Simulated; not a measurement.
Records of electronic-structure calculations.

```
λ, α²F and ρ(T) of CdAu in the L11 ordering
1.0
     4.18306    2.00208    2.00208
     2.00208    4.18306    2.00208
     2.00208    2.00208    4.18306
Au Cd
1 1
Direct
  0.00000 0.00000 0.00000
  0.50000 0.50000 0.50000
# method: DFT PBE, scalar-relativistic, plane waves, PAW
# program: unnamed code
# settings of one run: cutoff 420 eV, 6×6×6 k-mesh, Methfessel-Paxton occupations, smearing width 0.2 eV, 12×12×12 scattering mesh, electron occupations off, 2×2×2 q-mesh
# cost: 9 runs, 15 min in all on 4 threads of Intel Xeon Platinum 8488C (Sapphire Rapids), shared host (the runs of this entry)
# notes: The structure was built from a prototype and need not be the compound’s stable phase. No spin–orbit coupling, which matters for Au. The structure is a hand-built model. By the run’s own test, which takes the component that moves most, the resistivity at 300 K moves by 9 % between its two finest scattering meshes, so it is not converged. In the run quoted no mode is imaginary at the wavevectors of the 2×2×2 mesh; wavevectors off that mesh are interpolated. Only scattering by harmonic phonons counts; impurities, grain boundaries and thermal expansion are left out. The structure was built by hand as an ordered model, and its stability against other phases was not tested.
# run: PBE, q 2×2×2, k 6×6×6, scattering 12×12×12
# coupling constant λ: 0.476
# log mean phonon energy ħω_log: 5.91 meV
# states at the Fermi level: 0.304 states/eV/spin/cell
# resistivity at 300 K, principal values: 6.92, 9.63, 9.63 μΩ cm
# Drude plasma energy: 8.45 eV
# resistivity times mean free path: 9.36 × 10⁻¹⁶ Ω m²
# Hall coefficient at 300 K: -6.3 × 10⁻¹¹ m³/C
# change between its two finest scattering meshes: λ 7 %, resistivity at 300 K 9 %
# time of that run: 68 s
```

[Logs are printed without paths, hosts, clocks, repeated set-up lines and the standing remarks that a program may print on its own settings, such as how far it seeks lower states.]

[Hosts, paths, dates, database ids (printed as entryN), source tags and the programs' standing remarks are cut or masked in the printed files.]
